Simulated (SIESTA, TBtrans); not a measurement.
# Green-function transport: 9 atomic layers of GaAs(001), As-terminated, between Pt(100) leads (relaxed at zero bias, lead layers held), part 2 of 3

A study of how the conductance of 9 atomic layers of GaAs(001), As-terminated, between Pt(100) leads (relaxed at zero bias, lead layers held) changes with the level of theory. The current runs along the third cell vector; the first and last atoms are layers of the leads.

SIESTA 5.4.2 and TBtrans 5.4.2; PBE, numerical atomic orbitals (DZP), PseudoDojo norm-conserving files converted to PSML; other levels are named step by step (the session's first sound run).

So far. Step 2 (Relaxing the channel): The path lists 6 of the run's 7 geometries; the energy of the last one is missing from the table. From the first geometry to the last the energy changes by -0.367 eV. Step 3 (One principal layer of the lead): SIESTA lists orbital radii in bohr. The longest on the lead's atoms, 6.39 bohr, is 3.38 Å, so two such orbitals overlap up to 6.77 Å; the nearest atoms of layers two apart are 10.12 Å apart.

**4. Self-consistent junction, 0 V, case PBE, DZP, periodic**

This step: PBE, numerical atomic orbitals (DZP), PseudoDojo norm-conserving files converted to PSML; periodic run of the junction (SIESTA 5.4.2).

System of this step: 9 atomic layers of GaAs(001), As-terminated, between Pt(100) leads as built, then relaxed. The cell holds 35 atoms: 26 Pt, 5 As and 4 Ga. Its edges and angles: a = 3.970 Å, b = 3.970 Å, c = 39.015 Å, α = 90.0°, β = 90.0°, γ = 90.0°. Regions: left electrode layer, 8 atoms (8 Pt); scattering region, 19 atoms (10 Pt, 5 As and 4 Ga); right electrode layer, 8 atoms (8 Pt). The structure's axis is c.

The junction runs as a periodic cell, and its Hamiltonian is saved for the transmission.

DEV.fdf

```
SystemLabel DEV
NumberOfAtoms 35
NumberOfSpecies 3
%block ChemicalSpeciesLabel
  1 78 Pt
  2 33 As
  3 31 Ga
%endblock ChemicalSpeciesLabel
LatticeConstant 1.0 Ang
%block LatticeVectors
  3.970000 0.000000 0.000000
  0.000000 3.970000 0.000000
  0.000000 0.000000 39.014639
%endblock LatticeVectors
AtomicCoordinatesFormat Ang
%block AtomicCoordinatesAndAtomicSpecies
  0.000000 0.000000 0.992500 1
  1.985000 1.985000 0.992500 1
  1.985000 0.000000 2.977500 1
  0.000000 1.985000 2.977500 1
  0.000000 0.000000 4.962500 1
  1.985000 1.985000 4.962500 1
  1.985000 0.000000 6.947500 1
  0.000000 1.985000 6.947500 1
  -0.000000 0.000000 8.940041 1
  1.985000 1.985000 8.885755 1
  1.985000 -0.000000 10.829279 1
  -0.000000 1.985000 11.002352 1
  0.000000 0.000000 12.544184 2
  1.985000 0.000000 14.147273 3
  1.985000 1.985000 15.600340 2
  -0.000000 1.985000 17.067441 3
  -0.000000 0.000000 18.516534 2
  1.985000 -0.000000 19.964442 3
  1.985000 1.985000 21.432010 2
  0.000000 1.985000 22.881797 3
  0.000000 0.000000 24.484463 2
  1.985000 0.000000 26.025905 1
  0.000000 1.985000 26.202153 1
  0.000000 0.000000 28.093948 1
  1.985000 1.985000 28.153772 1
  1.985000 0.000000 30.111305 1
  0.000000 1.985000 30.086099 1
  0.000000 0.000000 32.067139 1
  1.985000 1.985000 32.067139 1
  1.985000 0.000000 34.052139 1
  0.000000 1.985000 34.052139 1
  0.000000 0.000000 36.037139 1
  1.985000 1.985000 36.037139 1
  1.985000 0.000000 38.022139 1
  0.000000 1.985000 38.022139 1
%endblock AtomicCoordinatesAndAtomicSpecies
XC.Functional GGA
XC.Authors PBE
PAO.BasisSize DZP
PAO.EnergyShift 0.01 Ry
PAO.SplitNorm 0.15
Mesh.Cutoff 300 Ry
ElectronicTemperature 300 K
Spin non-polarized
MaxSCFIterations 200
SCF.MustConverge true
SCF.DM.Tolerance 0.0001
SCF.H.Tolerance 0.001 eV
SCF.Mixer.Method Pulay
SCF.Mixer.Weight 0.05
SCF.Mixer.History 10
WriteMullikenPop 1
%block kgrid.MonkhorstPack
  8 0 0 0.0
  0 8 0 0.0
  0 0 2 0.0
%endblock kgrid.MonkhorstPack
%block TS.Elecs
  Left
  Right
%endblock TS.Elecs
%block TS.Elec.Left
  HS ELEC.TSHS
  DM-init bulk
  chemical-potential Left
  semi-inf-direction -A3
  electrode-position 1
  bulk true
  Eta 0.0001 eV
  Out-of-core false
  tbt.Out-of-core false
%endblock TS.Elec.Left
%block TS.Elec.Right
  HS ELEC.TSHS
  DM-init bulk
  chemical-potential Right
  semi-inf-direction +A3
  electrode-position end -1
  bulk true
  Eta 0.0001 eV
  Out-of-core false
  tbt.Out-of-core false
%endblock TS.Elec.Right
%block TS.ChemPots
  Left
  Right
%endblock TS.ChemPots
%block TS.ChemPot.Left
  mu V/2
  contour.eq
    begin
      C-Left
      T-Left
    end
%endblock TS.ChemPot.Left
%block TS.Contour.C-Left
  part circle
  from -120.0 eV + V/2 to -10 kT + V/2
  points 40
  method g-legendre
%endblock TS.Contour.C-Left
%block TS.Contour.T-Left
  part tail
  from prev to inf
  points 10
  method g-fermi
%endblock TS.Contour.T-Left
%block TS.ChemPot.Right
  mu -V/2
  contour.eq
    begin
      C-Right
      T-Right
    end
%endblock TS.ChemPot.Right
%block TS.Contour.C-Right
  part circle
  from -120.0 eV - V/2 to -10 kT - V/2
  points 40
  method g-legendre
%endblock TS.Contour.C-Right
%block TS.Contour.T-Right
  part tail
  from prev to inf
  points 10
  method g-fermi
%endblock TS.Contour.T-Right
TS.Elecs.Neglect.Principal true
TS.Contours.Eq.Pole 2.5 eV
%block TS.Contours.nEq
  neq
%endblock TS.Contours.nEq
%block TS.Contour.nEq.neq
  part line
  from -|V|/2 - 5 kT to |V|/2 + 5 kT
  delta 0.02 eV
  method mid-rule
%endblock TS.Contour.nEq.neq
Diag.ParallelOverK true
SaveElectrostaticPotential true
DM.UseSaveDM true
SolutionMethod diagon
TS.HS.Save true
```

Started as:

```
$ OMP_NUM_THREADS=1 mpirun -n 4 siesta DEV.fdf > periodic.scf0.out
```

Output:

```text
[set-up: chosen lines alone; mixer, timer, moment and ruler lines and repeats of a warning are left out throughout]
                           *  WELCOME TO SIESTA  *
reinit: Reading from file DEV.fdf
reinit: System Label: DEV
Semicore shell(s) with  8 electrons included in the valence for Pt
Semicore shell(s) with 10 electrons included in the valence for As
Semicore shell(s) with 10 electrons included in the valence for Ga
# WARNING: This information might be incomplete!
siesta: System type = bulk
initatomlists: Number of atoms, orbitals, and projectors:     35   656   994
redata: Spin configuration                          = none
redata: Mesh Cutoff                                 =   300.0000 Ry
redata: Max. number of SCF Iter                     =      200
Total number of electrons:   595.000000
siesta: k-grid: Number of k-points = 77
Attempting to read DM from file... Failed...
InitMesh: MESH = 48 x 48 x 432 = 995328
InitMesh: Mesh cutoff (required, used) =   300.000   338.855 Ry
[...]
iscf     Eharris(eV)        E_KS(eV)     FreeEng(eV)     dDmax    Ef(eV) dHmax(eV)
   scf:    1  -105384.483293  -111871.896817  -111871.981824  1.000607  0.148795397.296425
   scf:    2   381079.734726    36720.235837    36720.202266 33.989778  0.263800**********
   scf:    3  -102563.570224  -114280.080572  -114280.157223 34.113563 -1.226403203.036179
   scf:    4  -111461.693526  -114301.536221  -114301.618074  0.686074 -1.164950195.625641
   scf:    5  -114281.764513  -114463.664937  -114463.753828  0.174671 -1.177496178.176835
   scf:    6  -113291.700256  -114754.029183  -114754.118540  0.489056 -1.315804131.309886
   scf:    7  -115028.728428  -114902.781750  -114902.880111  0.069330 -1.334963 97.447842
   scf:    8  -115057.585255  -114988.192727  -114988.298521  0.116462 -1.391564 73.614962
   scf:    9  -114584.440931  -114991.174099  -114991.275560  0.530981 -1.931013 60.452849
   scf:   10  -114800.864795  -114903.496178  -114903.593913  0.078574 -2.077492 87.511187
   scf:   11  -115153.032998  -115051.992454  -115052.100876  0.132629 -2.294737 47.514034
   scf:   12  -115095.138527  -115109.210860  -115109.320129  0.136579 -2.354874  6.892766
   scf:   13  -115100.102475  -115108.040972  -115108.152502  0.053914 -2.450633  9.658031
   scf:   14  -115094.341380  -115107.517823  -115107.628907  0.062495 -2.463912 14.977274
   scf:   15  -115105.105507  -115110.299165  -115110.409728  0.034365 -2.512476  7.131794
   scf:   16  -115111.630315  -115111.208495  -115111.319458  0.009010 -2.520541  1.999726
   scf:   17  -115111.357665  -115111.308262  -115111.419835  0.005070 -2.529653  0.822596
   scf:   18  -115111.320707  -115111.323046  -115111.435105  0.005624 -2.538446  0.533085
   scf:   19  -115111.332067  -115111.329566  -115111.442071  0.008363 -2.545618  0.289479
   scf:   20  -115111.332594  -115111.333183  -115111.445677  0.002139 -2.548257  0.156060
   scf:   21  -115111.333972  -115111.333865  -115111.446478  0.001579 -2.549870  0.106277
   scf:   22  -115111.335240  -115111.334698  -115111.447414  0.001851 -2.551386  0.112167
   scf:   23  -115111.335922  -115111.335500  -115111.448325  0.001938 -2.552751  0.081616
   scf:   24  -115111.336100  -115111.335853  -115111.448726  0.000725 -2.552433  0.035378
   scf:   25  -115111.335866  -115111.335903  -115111.448830  0.000436 -2.552570  0.032992
   scf:   26  -115111.336154  -115111.336065  -115111.449017  0.000561 -2.551610  0.016936
   scf:   27  -115111.336108  -115111.336088  -115111.449044  0.000135 -2.551393  0.015267
   scf:   28  -115111.336146  -115111.336126  -115111.449066  0.000256 -2.550956  0.025028
   scf:   29  -115111.336154  -115111.336146  -115111.449085  0.000071 -2.550830  0.010762
   scf:   30  -115111.336160  -115111.336153  -115111.449090  0.000111 -2.550706  0.012272
   scf:   31  -115111.336137  -115111.336146  -115111.449094  0.000100 -2.550781  0.005495
   scf:   32  -115111.336124  -115111.336136  -115111.449099  0.000163 -2.550905  0.004247
   scf:   33  -115111.336120  -115111.336128  -115111.449099  0.000055 -2.551025  0.002363
   scf:   34  -115111.336117  -115111.336122  -115111.449100  0.000032 -2.551107  0.001765
   scf:   35  -115111.336116  -115111.336119  -115111.449100  0.000050 -2.551171  0.001715
   scf:   36  -115111.336114  -115111.336117  -115111.449101  0.000021 -2.551199  0.001615
   scf:   37  -115111.336109  -115111.336113  -115111.449101  0.000025 -2.551245  0.001316
   scf:   38  -115111.336104  -115111.336108  -115111.449101  0.000042 -2.551290  0.000820
SCF Convergence by DM+H criterion
max |DM_out - DM_in|         :     0.0000418833
max |H_out - H_in|      (eV) :     0.0008197502
SCF cycle converged after 38 iterations
[...]
siesta: E_KS(eV) =          -115111.3361
[...]
Max    0.383160    constrained
[...]
siesta: Final energy (eV):
siesta:  Band Struct. =  -18362.545939
siesta:       Kinetic =   43563.788246
siesta:       Hartree =  127793.357438
siesta:         Edftu =       0.000000
siesta:       Eso     =       0.000000
siesta:    Ext. field =       0.000000
siesta:         Exch. =  -21016.293369
siesta:         Corr. =   -1305.165658
siesta:     Bulk bias =       0.000000
siesta:   Exch.-corr. =  -22321.459027
siesta:  Ion-electron = -301808.416034
siesta:       Ion-ion =   37661.393268
siesta:       Ekinion =       0.000000
siesta: D3 dispersion =       0.000000
siesta:         Total = -115111.336108
siesta:         Fermi =      -2.551290
[...]
WARNING: BASIS_ENTHALPY and BASIS_HARRIS_ENTHALPY files are deprecated. They will be removed in future releases.
[...]
Job completed
Job completed
```

Run time: 15 min. Hardware: 4 MPI ranks of Arm Neoverse V1, shared host; peak memory 1.6 GiB.

Numbers from this step:

| Property | Result |
| --- | --- |
| free energy | -115111.4491 eV |
| Fermi energy | -2.551 eV |
| orbitals | 656 |
| lead step | -0.004872 eV |

This run is periodic; the leads' self-energies come in only at the next step. Counted from each run's Fermi level, the end layer's on-site energies lie 0.0049 eV from those of the bulk electrode, a small step on average.

**5. Transmission at zero bias, case PBE, DZP, periodic**

This step: PBE, numerical atomic orbitals (DZP), PseudoDojo norm-conserving files converted to PSML; Hamiltonian of the periodic cell between leads' self-energies (TBtrans 5.4.2).

T(E) comes from the Green function of the saved Hamiltonian with both leads attached, energy by energy.

TBT.fdf

```
TS.Voltage 0 eV
TBT.HS DEV.TSHS
%block TBT.k
  14 0 0 0.0
  0 14 0 0.0
  0 0 1 0.0
%endblock TBT.k
%block TBT.Contour.line
  from -1.02 eV to 1.02 eV
  delta 0.04 eV
  method mid-rule
%endblock TBT.Contour.line
TBT.T.Bulk true
TBT.DOS.Gf true
TBT.T.Eig 0
TBT.Elecs.Eta 0.0001 eV
%include DEV.fdf
```

Started as:

```
$ OMP_NUM_THREADS=1 mpirun -n 4 tbtrans TBT.fdf > periodic.tbt0.out
```

Output:

```text
[set-up: chosen lines alone; mixer, timer, moment and ruler lines and repeats of a warning are left out throughout]
                           *  WELCOME TO TBtrans  *
reinit: Reading from file TBT.fdf
reinit: System Label: DEV
tbt: Number of transport k-points = 100
tbt: Electronic temperature (reference)             =  300.0000 K
tbt: No applied bias
tbt:           >> Electrodes <<
tbt: >> Left
tbt:   Chemical shift                               =    0.000000 eV
tbt:   Electronic temperature                       =  300.000000 K
tbt:   Electrode self-energy imaginary Eta          =  0.1000E-03 eV
tbt: >> Right
tbt:   Chemical shift                               =    0.000000 eV
tbt:   Electronic temperature                       =  300.000000 K
tbt:   Electrode self-energy imaginary Eta          =  0.1000E-03 eV
ts:              >> TBtrans contour <<
 Left principal cell is perfect!
 Right principal cell is perfect!
Region (19): [A]-device
  [ 9 -- 27 ]
  [ 1 -- 8 ]
  [ 9 -- 14 ]
  [ 28 -- 35 ]
  [ 21 -- 27 ]
Region (4): [TRI] device region
tbt: [memory] sum of electrode and sparse: 14.658 MB
tbt: Estimated file size of DEV.TBT.nc: 12.831 MB
[...]
Currents (ensure entire Fermi function window):
Left -> Right, V [V] / I [A]:  0.00000     V /  0.00000     A
Left -> Right, V [V] / P [W]:  0.00000     V /  0.00000     W
```

It took 8.5 min on 4 MPI ranks; peak memory 0.24 GiB.

This step gave:

| Quantity | Value |
| --- | --- |
| transmission at the Fermi level | 0.1294 |
| open channels of the lead | 4.118 |
| conductance | 0.1383 G₀ |
| conductance per area | 6.80e13 S/m² |

One spin. The transmission by energy, zero at the Fermi level:

energy (eV), transmission and a bar from the least value:
```
   -1.000      0.098 #####
   -0.920      0.081 ##
   -0.880      0.070 
   -0.800      0.068 
   -0.720      0.071 
   -0.640      0.085 ###
   -0.600      0.089 ###
   -0.520      0.088 ###
   -0.440      0.110 ######
   -0.360      0.109 ######
   -0.320      0.128 #########
   -0.240      0.127 #########
   -0.160      0.135 ##########
   -0.120      0.136 ###########
   -0.040      0.168 ################
    0.000      0.129 ##########
    0.040      0.127 #########
    0.120      0.154 #############
    0.160      0.166 ###############
    0.240      0.149 #############
    0.320      0.167 ################
    0.360      0.136 ###########
    0.440      0.120 ########
    0.520      0.125 #########
    0.600      0.139 ###########
    0.640      0.143 ############
    0.720      0.147 ############
    0.800      0.182 ##################
    0.880      0.206 ######################
    0.920      0.207 ######################
    1.000      0.260 ##############################
```

At the mean Fermi level; k in fractions of b1, b2. Transmission by k, the first 40 of 100 rows:

```
      k1       k2    weight         t
 -0.4286        0    0.0102    0.3143
 -0.3571        0    0.0102    0.3732
 -0.2857        0    0.0102    0.2492
 -0.2143        0    0.0102    0.1426
 -0.1429        0    0.0102    0.3748
-0.07143        0    0.0102    0.6288
       0        0  0.005102    0.7337
     0.5        0  0.005102    0.2445
 -0.4286  0.07143    0.0102    0.3482
 -0.3571  0.07143    0.0102    0.4696
 -0.2857  0.07143    0.0102    0.2518
 -0.2143  0.07143    0.0102    0.1711
 -0.1429  0.07143    0.0102    0.1488
-0.07143  0.07143    0.0102    0.2916
       0  0.07143    0.0102    0.6126
 0.07143  0.07143    0.0102    0.2916
  0.1429  0.07143    0.0102    0.1488
  0.2143  0.07143    0.0102    0.1711
  0.2857  0.07143    0.0102    0.2518
  0.3571  0.07143    0.0102    0.4696
  0.4286  0.07143    0.0102    0.3482
     0.5  0.07143    0.0102    0.1938
 -0.4286   0.1429    0.0102   0.04263
 -0.3571   0.1429    0.0102    0.0183
 -0.2857   0.1429    0.0102   0.05851
 -0.2143   0.1429    0.0102   0.04171
 -0.1429   0.1429    0.0102    0.2867
-0.07143   0.1429    0.0102    0.1508
       0   0.1429    0.0102    0.3671
 0.07143   0.1429    0.0102    0.1508
  0.1429   0.1429    0.0102    0.2867
  0.2143   0.1429    0.0102   0.04171
  0.2857   0.1429    0.0102   0.05851
  0.3571   0.1429    0.0102    0.0183
  0.4286   0.1429    0.0102   0.04263
     0.5   0.1429    0.0102    0.0243
 -0.4286   0.2143    0.0102   2.14e-6
 -0.3571   0.2143    0.0102   8.03e-4
 -0.2857   0.2143    0.0102  0.009827
 -0.2143   0.2143    0.0102   0.01809
```

Mulliken DOS an atom, one spin over height of the atomic layer and energy from the Fermi level.

Ten even steps from '0' (0.03 states/eV) to '9' (1.36 states/eV), each cell a mean:
```
11100000001100
01100000001100
11000000000100
11100000001111
11100000001111
11000000000110
21000000000111
32100000001233
34100000001334
42000000000245
94110000000357
63000000000368
73000000000368
74010000010478
64000000000466
63000000000355
63000000000355
63000000000355
53000000000353
53000000000353
54000000000454
44000000000454
```
Columns: height of the atomic layer (Å) from 8.91 to 30.1 (not evenly spaced); rows upwards: energy from the Fermi level (eV) from -1 to 1.

One spin. Open channels of the lead against energy, zero at the Fermi level:

```
energy (eV)  open channels of the lead
     -1.000                       3.94
     -0.920                       3.94
     -0.880                       3.98
     -0.800                       3.92
     -0.720                       4.00
     -0.640                       4.12
     -0.600                       4.26
     -0.520                       4.26
     -0.440                       4.26
     -0.360                       4.38
     -0.320                       4.53
     -0.240                       4.79
     -0.160                       4.99
     -0.120                       4.89
     -0.040                       4.44
      0.000                       4.12
      0.040                       3.74
      0.120                       3.07
      0.160                       2.80
      0.240                       2.45
      0.320                       2.37
      0.360                       1.88
      0.440                       1.87
      0.520                       1.58
      0.600                       1.62
      0.640                       1.70
      0.720                       1.78
      0.800                       1.70
      0.880                       1.70
      0.920                       1.70
      1.000                       1.70
```

One spin; device region. Table of density of states, device by energy, zero at the Fermi level; read off at these points:

```
energy (eV)  density of states, device (states/eV)
     -1.000                                   7.50
     -0.920                                   6.95
     -0.800                                   6.64
     -0.720                                   6.65
     -0.600                                   7.53
     -0.560                                   8.27
     -0.520                                   7.90
     -0.440                                   7.76
     -0.320                                   8.63
     -0.240                                   10.5
     -0.160                                   9.76
     -0.040                                   9.32
      0.000                                   7.92
      0.040                                   11.3
      0.160                                   6.23
      0.200                                   6.98
      0.240                                   5.92
      0.320                                   5.58
      0.440                                   3.10
      0.520                                   2.50
      0.600                                   2.81
      0.720                                   2.91
      0.800                                   2.46
      0.920                                   2.45
      1.000                                   3.13
```

The conductance is 0.138 G0. By hand: With G0 = 2e²/h = 77.48 µS, G = 0.138 × 77.48 µS = 10.7 µS, a resistance of 93.3 kΩ a cell. Per area that is a resistance of 0.0147 Ω µm².

**6. Self-consistent junction, 0 V, case basis SZP**

This step: PBE, numerical atomic orbitals (SZP), PseudoDojo norm-conserving files converted to PSML; periodic run of the junction (SIESTA 5.4.2).

Changed here: basis SZP. A smaller basis is cheaper as a rule and a larger one more complete; the conductance shows what that is worth. The electrode was run again at this level first.

DEV.fdf, as its differences from that of step 4:

```diff
@@ -54,3 +54,3 @@
 XC.Authors PBE
-PAO.BasisSize DZP
+PAO.BasisSize SZP
 PAO.EnergyShift 0.01 Ry
@@ -85,3 +85,3 @@
   Eta 0.0001 eV
-  Out-of-core false
+  Out-of-core true
   tbt.Out-of-core false
@@ -96,3 +96,3 @@
   Eta 0.0001 eV
-  Out-of-core false
+  Out-of-core true
   tbt.Out-of-core false
```

Started as:

```
$ OMP_NUM_THREADS=1 mpirun -n 4 siesta DEV.fdf > szp.scf0.out
```

Output:

```text
[...]
initatomlists: Number of atoms, orbitals, and projectors:     35   464   994
siesta: k-grid: Number of k-points = 77
Attempting to read DM from file... Failed...
InitMesh: MESH = 48 x 48 x 432 = 995328
[...]
iscf     Eharris(eV)        E_KS(eV)     FreeEng(eV)     dDmax    Ef(eV) dHmax(eV)
[...]
scf:   36  -115104.769675  -115104.769675  -115104.885536  0.000006 -2.633045  0.002103
   scf:   37  -115104.769673  -115104.769674  -115104.885537  0.000017 -2.633045  0.001456
   scf:   38  -115104.769672  -115104.769673  -115104.885537  0.000032 -2.633018  0.001517
   scf:   39  -115104.769669  -115104.769671  -115104.885537  0.000035 -2.632993  0.000568
[...]
SCF Convergence by DM+H criterion
max |DM_out - DM_in|         :     0.0000351889
max |H_out - H_in|      (eV) :     0.0005682913
SCF cycle converged after 39 iterations
siesta:         Total = -115104.769671
siesta:         Fermi =      -2.632993
Job completed
```

It took 6.5 min on 4 MPI ranks; peak memory 1.4 GiB.

Numbers from this step:

```
free energy  : -115104.8855 eV
Fermi energy : -2.633 eV
orbitals     : 464
lead step    : -0.008047 eV
```

Counted from each run's Fermi level, the end layer's on-site energies lie 0.0080 eV from those of the bulk electrode, a small step on average. The largest force on an atom between the electrode layers is 0.35 eV/Å.

[end of part 2 of 3]

[Logs are printed without paths, hosts, clocks, repeated set-up lines and the standing remarks that a program may print on its own settings, such as how far it seeks lower states.]

[Hosts, paths, dates, database ids (printed as entryN), source tags and the programs' standing remarks are cut or masked in the printed files.]

[The hand estimate by Mott's formula is printed only where it lies within 25 % of the full integral.]
